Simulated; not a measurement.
### SiTe2 (model cell, started as rutile): from the cell to its phonons

The structure is tetragonal, space group P4_2/mnm (No. 136). Conventional cell: a = 6.484 Å, b = 6.484 Å, c = 4.022 Å, α = 90.00°, β = 90.00°, γ = 90.00°. Nearest to Si lie 6 Te at 2.71 to 2.77 Å. Nearest to Te lie 3 Si at 2.71 to 2.77 Å. Farther neighbours and most contacts between anions are not listed.

```
method                                                  : DFT r2SCAN, scalar-relativistic, plane waves, PAW
program                                                 : unnamed code
settings                                                : cutoff 500 eV, 6×6×12 k-mesh, Methfessel-Paxton occupations, smearing width 0.2 eV
cost                                                    : 1 run, 14 min in all on 8 threads of Arm Neoverse N1, shared host (the runs of this entry)
notes                                                   : The structure was built from a prototype and need not be the compound’s stable phase. With no gap, or one that is small against the smearing, the frequencies hang on the k mesh and the smearing, most of all near Kohn anomalies. A semilocal functional can close a gap that the real compound would have, so the metallic treatment may be an artefact of the level. Spin-orbit coupling is left out, which can matter for the heavy elements here. The starting cell was built on a prototype and not taken from a measurement, so the phase need not exist. [rest of the remark cut]
space group (within 0.01 Å)                             : P4_2/mnm
volume per atom                                         : 28.2 Å³
electronic character                                    : no gap on this mesh
highest optical mode at the zone centre (no LO-TO term) : 283 cm⁻¹
lowest optical zone-centre mode                         : -67.7 cm⁻¹
imaginary modes at Γ (the only wavevector solved)       : yes
```

A zone-centre mode is imaginary (67.7i cm⁻¹), so this structure is not a minimum of the energy. The optical modes at Γ span -68 to 283 cm⁻¹ (negative means imaginary).

[Logs are printed without paths, hosts, clocks, repeated set-up lines and the standing remarks that a program may print on its own settings, such as how far it seeks lower states.]

[Hosts, paths, dates, database ids (printed as entryN), source tags and the programs' standing remarks are cut or masked in the printed files.]
